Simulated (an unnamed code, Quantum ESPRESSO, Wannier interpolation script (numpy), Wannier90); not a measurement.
## free-standing triangular Cr monolayer, spacing 3.072 A: anisotropy of the anomalous Hall effect

The moments of free-standing triangular Cr monolayer, spacing 3.072 A are set along different axes. Does the Hall vector follow them, and does its size change?

Program: the unnamed code. Level of theory: PBEsol, plane waves, spinors with spin–orbit coupling; Wannier interpolation. Results are calculated unless marked as measured.

Most raw output is cut from this account.

### Step 1. Set-up

The cell holds 1 atom: 1 Cr. Cell: a = 3.072 Å, b = 3.072 Å, c = 14.000 Å, α = 90.0°, β = 90.0°, γ = 120.0°. model lattice. Vacuum lies along c.

As a file:

```cif
data_structure
_symmetry_space_group_name_H-M 'P 1'
_symmetry_Int_Tables_number 1
_cell_length_a 3.0720
_cell_length_b 3.0720
_cell_length_c 14.0000
_cell_angle_alpha 90.000
_cell_angle_beta 90.000
_cell_angle_gamma 120.000
_cell_volume 114.42
loop_
_atom_site_label
_atom_site_type_symbol
_atom_site_fract_x
_atom_site_fract_y
_atom_site_fract_z
_atom_site_occupancy
Cr1 Cr 0.00000 0.00000 0.50000 1
```

 

### Step 2. SCF on spinors, the unnamed code

Without spin–orbit coupling the anomalous Hall conductivity of a collinear magnet vanishes, so the run uses two-component states. It also sets the energy scale for the windows of the Wannier step. With the coupling on, the direction of the moments lowers the symmetry and decides which components may be finite. A path through the zone is solved too, as a test for the model.

Starting order: parallel moments, majority spin along (0.00, 0.00, 1.00).

Input file input.yaml:

```yaml
crystal:
  lattice:
    - [3.072, 0.0, 0.0]
    - [-1.536, 2.66043, 0.0]
    - [0.0, 0.0, 14.0]
  atoms:
    - { symbol: Cr, position: [0.0, 0.0, 0.5], spin: 2.5, spin_axis: [0.0, 0.0, 1.0] }
kpoints:
  mp_grid: { grid: [8, 8, 1] }
  band_path:
    path:
      - [0.0, 0.0, 0.0]
      - [0.5000000028, -3.8e-09, 0.0]
      - [0.3333333352, 0.3333333276, 0.0]
      - [0.0, 0.0, 0.0]
    npoints: 15
scf:
  occupations: { method: fermi_dirac, width: 0.05 }
  n_extra_bands: 14
  max_iter: 120
hamiltonian:
  xc: pbesol
  pseudopotentials: { kind: nc_fr }
magnetization:
  noncollinear: true
  spin_orbit: true
basis:
  ecutwfc: 1020.0
output:
  write_bands: true
  eigenvalues: true
checkpoint:
  write: ck
```

Run with:

```
$ dft run input.yaml --threads 2 --pin off --max-ram 6144MiB --backend cpu --events-out ev --progress --plain --runs-dir out
```

It took 35 s on 2 threads of Arm Neoverse V2, shared host; peak memory 0.87 GiB; 70 s of CPU time.

Numbers from this step:

```yaml
fermi_energy: -1.516 eV
magnetization: 4.851 μB
```

The run ends ferromagnetic, in the typed pattern.

The cutoff lies under the one recommended for these potentials, to save time; total energies need not be converged at it.

### Step 3. The Wannier set

The dense sums are done on a tight-binding model made from this coarse mesh. The frozen window covers the Fermi energy, where the model has to be best; the outer window reaches high to give the trial orbitals states to project on.

Trial orbitals: Cr 4s, Cr 4p and Cr 3d (18 spinor functions). The windows are counted from the Fermi energy of the run before: outer to 38.0 eV above it, frozen to 3.0 eV.

input.yaml, the sections that differ from step 2:

```yaml
kpoints:
  mp_grid: { grid: [8, 8, 1] }
checkpoint:
  read: ck
  post_process_only: true
output:
  wannier:
    kmesh: [5, 5, 1]
    projections:
      - { species: Cr, l: s, shell: 4 }
      - { species: Cr, l: p, shell: 4 }
      - { species: Cr, l: d, shell: 3 }
    seedname: w
    disentanglement:
      window: [-6.44, 36.48]
      frozen_window: [-6.44, 1.48]
      conv_tol: 1.0e-07
      mix: 0.5
    minimise: true
    conv_tol: 1.0e-05
    max_iter: 1500
    write_tb: true
    ahc: { kmesh: [20, 20, 1], sigma_tolerance_s_per_cm: 50.0 }
# crystal, scf, hamiltonian, magnetization, basis: as in step 2
```

The job ended after 4.1 min (2 threads; peak memory 2.3 GiB).

Numbers from this step:

- gauge-invariant spread: 15.59 Å²
- total spread: 20.08 Å²
- line searches of the spread: 68
- subspace iterations: 100
- mean miss of frozen states between mesh points: 0.02482 eV

The run warns that some states missed the solver's threshold; the test on the path below shows whether that reached the model.

### Step 4. Sums over the zone

The Berry curvature peaks sharply where spin–orbit coupling splits states near the Fermi energy, so the sum is repeated on finer meshes, and a temperature smooths the occupation step.

A script picks the subspace from the projections, lowers the spread by a short descent, and takes spin and orbital operators from the orthonormalised projections. Pairs of states closer than 0.02 eV are damped in the spin and orbital sums (the key broadening serves the optics alone). Meshes are rounded to multiples of the Wannier mesh, and the results are averaged over the point group, which imposes its zeros and equalities. The tops of the windows are set anew from the energies on the Wannier mesh. The key l_leaves_out drops the listed p shells from the orbital operator. The cell holds 14.0 Å along the normal, vacuum included. Logs give S/cm of that cell; tables and results give the sheet's conductance, and components with a current or field along the normal have no meaning. The axis is that of the majority spin, which the programs print as a positive magnetization.

Input file berry.in:

```
seed = w
model = projections
fermi_energy = -1.51595
temperature = 300
threads = 2
electrons = 6
moments = -0.000 0.000 3.753
meshes = 60 60 1  130 130 1  195 195 1
reduce_mesh = true
outer_window = -6.44 36.22
frozen_window = -6.44 1.48
subspace_iterations = 15
spread_steps = 150
start = atomic
l_leaves_out = 2  # p shells of the metals
broadening = 0.2
plane = -0.5 -0.5 -0.0  1 0 0  0 1 0
plane_points = 61
node_window = 0.2
node_mesh = 14
tight_binding_limit = true
bands_file = bands.tsv
path = 0 0 0  0.5 -3.8e-09 0  0.33333334 0.33333333 0  0 0 0
check_window = 1.5
```

Run with:

```
$ python berry.py berry.in
```

Elapsed: 8.4 s, on 2 threads; peak memory 0.39 GiB.

Counting electrons on the dense mesh moves the Fermi energy by +55 meV from the typed one; the mesh and smearing of the self-consistent run and the miss of the model all enter. All sums of the script use the moved value.

The model follows the run's bands within 1.5 eV of the Fermi energy to 46 meV r.m.s. and 298 meV at worst, inside the 50 and 400 meV that were set as limits.

On the meshes from coarse to fine the Hall conductance at 300 K reads -1.064, -2.023 and -1.232 e²/h. The last step changes it by about 64 %, so the sum is not converged.

On the meshes from coarse to fine the spin Hall component z:xy at 300 K reads 0.486, 0.780 and 0.559 (hbar/e) e²/h. The last step changes it by about 40 %, so the sum is not converged.

T = 300 K, mesh [195, 195, 1]. The anomalous Hall conductivity, xy by shift of the Fermi energy, zero at the neutral filling:

```csv
shift of the Fermi energy (eV),"anomalous Hall conductivity, xy (e²/h)"
-1.50,-0.043
-1.35,0.521
-1.20,1.17
-1.05,0.276
-0.95,0.098
-0.80,0.031
-0.65,-0.15
-0.50,-0.352
-0.35,-0.567
-0.20,-0.175
-0.05,-0.759
0.00,-1.23
0.05,-1.12
0.20,-0.227
0.35,-0.102
0.50,-0.053
0.65,-0.034
0.80,-0.035
0.95,-0.048
1.05,-0.048
1.20,-0.008
1.35,-0.034
1.50,-0.024
```

T = 300 K, mesh [195, 195, 1]. Table of spin Hall conductivity, z:xy by shift of the Fermi energy, zero at the neutral filling:

| shift of the Fermi energy (eV) | spin Hall conductivity, z:xy ((hbar/e) e²/h) |
| --- | --- |
| -1.50 | -0.016 |
| -1.40 | -0.124 |
| -1.35 | -0.24 |
| -1.25 | -0.593 |
| -1.20 | -0.549 |
| -1.10 | -0.223 |
| -1.00 | -0.083 |
| -0.95 | -0.052 |
| -0.85 | -0.019 |
| -0.75 | 0.012 |
| -0.70 | 0.043 |
| -0.60 | 0.013 |
| -0.55 | 0.036 |
| -0.45 | 0.146 |
| -0.35 | 0.249 |
| -0.30 | 0.141 |
| -0.20 | 0.085 |
| -0.10 | 0.192 |
| -0.05 | 0.353 |
| 0.00 | 0.559 |
| 0.05 | 0.511 |
| 0.10 | 0.298 |
| 0.20 | 0.109 |
| 0.30 | 0.059 |
| 0.35 | 0.046 |
| 0.45 | 0.027 |
| 0.55 | 0.013 |
| 0.60 | 0.01 |
| 0.70 | 0.005 |
| 0.75 | 0.004 |
| 0.85 | -0.001 |
| 0.95 | -0.007 |
| 1.00 | -0.009 |
| 1.10 | -0.007 |
| 1.20 | 0.002 |
| 1.25 | 0.011 |
| 1.35 | 0.004 |
| 1.40 | 0.003 |
| 1.50 | 0.001 |

### Step 5. Self-consistent run, the unnamed code

The moments are set along another axis, and the chain is run anew.

Starting order: parallel moments, majority spin along (1.00, 0.00, 0.00).

input.yaml, the sections that differ from step 3:

```yaml
crystal:
  lattice:
    - [3.072, 0.0, 0.0]
    - [-1.536, 2.66043, 0.0]
    - [0.0, 0.0, 14.0]
  atoms:
    - { symbol: Cr, position: [0.0, 0.0, 0.5], spin: 2.5, spin_axis: [1.0, 0.0, 0.0] }
kpoints:
  mp_grid: { grid: [8, 8, 1] }
  band_path:
    path:
      - [0.0, 0.0, 0.0]
      - [0.5000000028, -3.8e-09, 0.0]
      - [0.3333333352, 0.3333333276, 0.0]
      - [0.0, 0.0, 0.0]
    npoints: 15
output:
  write_bands: true
  eigenvalues: true
checkpoint:
  write: ck
# scf, hamiltonian, magnetization, basis: as in step 3
```

Run with:

```
$ dft run input.yaml --threads 2 --pin off --max-ram 6144MiB --backend cpu --events-out ev --progress --plain --runs-dir out
```

Wall time 49 s (2 threads); peak memory 0.94 GiB.

This step gave:

```
Fermi energy  : -1.516 eV
magnetization : 4.851 μB
```

The run ends ferromagnetic, in the typed pattern.

### Step 6. Overlaps and projections

The Wannier step is made anew for this run.

Trial orbitals: Cr 4s, Cr 4p and Cr 3d (18 spinor functions). The windows are counted from the Fermi energy of the run before: outer to 38.0 eV above it, frozen to 3.0 eV.

input.yaml, the sections that differ from step 5:

```yaml
kpoints:
  mp_grid: { grid: [8, 8, 1] }
checkpoint:
  read: ck
  post_process_only: true
output:
  wannier:
    kmesh: [5, 5, 1]
    projections:
      - { species: Cr, l: s, shell: 4 }
      - { species: Cr, l: p, shell: 4 }
      - { species: Cr, l: d, shell: 3 }
    seedname: w
    disentanglement: { window: [-6.44, 36.48], frozen_window: [-6.44, 1.48] }
# crystal, scf, hamiltonian, magnetization, basis: as in step 5
```

It took 6.1 min on 2 threads; peak memory 2.4 GiB.

The run warns that some states missed the solver's threshold; the test on the path below shows whether that reached the model.

The run wrote the overlaps, projections and energies for the next step.

### Step 7. Berry-phase sums

The script again builds its own model from the overlaps and sums it.

berry.in, as its differences from that of step 4:

```diff
@@ -2,3 +2,3 @@
 model = projections
-fermi_energy = -1.51595
+fermi_energy = -1.51630
 temperature = 300
@@ -6,3 +6,3 @@
 electrons = 6
-moments = -0.000 0.000 3.753
+moments = 3.753 -0.000 0.000
 meshes = 60 60 1  130 130 1  195 195 1
@@ -15,3 +15,3 @@
 l_leaves_out = 2  # p shells of the metals
-broadening = 0.2
+broadening = 0.05
 plane = -0.5 -0.5 -0.0  1 0 0  0 1 0
```

Run with:

```
$ python berry.py berry.in
```

The job ended after 11 s (2 threads; peak memory 0.39 GiB).

Counting electrons on the dense mesh moves the Fermi energy by +56 meV from the typed one; the mesh and smearing of the self-consistent run and the miss of the model all enter. All sums of the script use the moved value.

The model follows the run's bands within 1.5 eV of the Fermi energy to 47 meV r.m.s. and 304 meV at worst, inside the 50 and 400 meV that were set as limits.

The magnetic point group allows no Hall current in the plane, so the Hall and Nernst sums vanish at every filling.

### Step 8. Side by side

| run | Hall conductance, xy (e²/h) | miss along the path near the Fermi energy, r.m.s. (eV) | core-minutes |
| --- | --- | --- | --- |
| spin along (0.00, 0.00, 1.00) | -1.23 | 0.0464 | 9.7 |
| spin along (1.00, 0.00, 0.00) | 0 | 0.0471 | 14 |

### Step 9. Summary of results

| Quantity | Value |
| --- | --- |
| Hall conductance, xy, spin along (0.00, 0.00, 1.00) | -1.23 e²/h, in doubt |
| Hall conductance, xy, spin along (1.00, 0.00, 0.00) | 0 e²/h |

What this shows: The sheet's Hall conductance is -1.23 e²/h with the spin along the normal and 0 e²/h with it in the plane, where the symmetry of this direction forbids it at every filling. In doubt for spin along (0.00, 0.00, 1.00): the Hall value (not converged in the mesh) and the spin Hall value (not converged in the mesh). Some of the Wannier steps also ran the program's own minimisation, which adds to their cost and isn't used in the sums. The free energy is lowest for spin along (0.00, 0.00, 1.00), by 0.13 meV a cell; on these meshes that difference is a rough guide at best. Only the intrinsic part is computed; wherever there are carriers, scattering adds side-jump and skew parts of either sign. The typed magnetic state was kept; it was not shown to be the lowest, and a real sample may order otherwise. The atoms were not relaxed.

[Logs and program files are shortened in this print: banners, set-up blocks, solver, clock and traceback lines can be left out without a mark of their own.]

[Logs are printed without paths, hosts, clocks, repeated set-up lines and the standing remarks that a program may print on its own settings, such as how far it seeks lower states.]

[Hosts, paths, dates, database ids (printed as entryN), source tags and the programs' standing remarks are cut or masked in the printed files.]

[Where a cell is said to come from a database of computed structures, the database is the Materials Project.]

[Lattice constants of own cells that a recipe calls measured were typed without a cited source.]

[This study's Quantum ESPRESSO runs used version 7.5.]
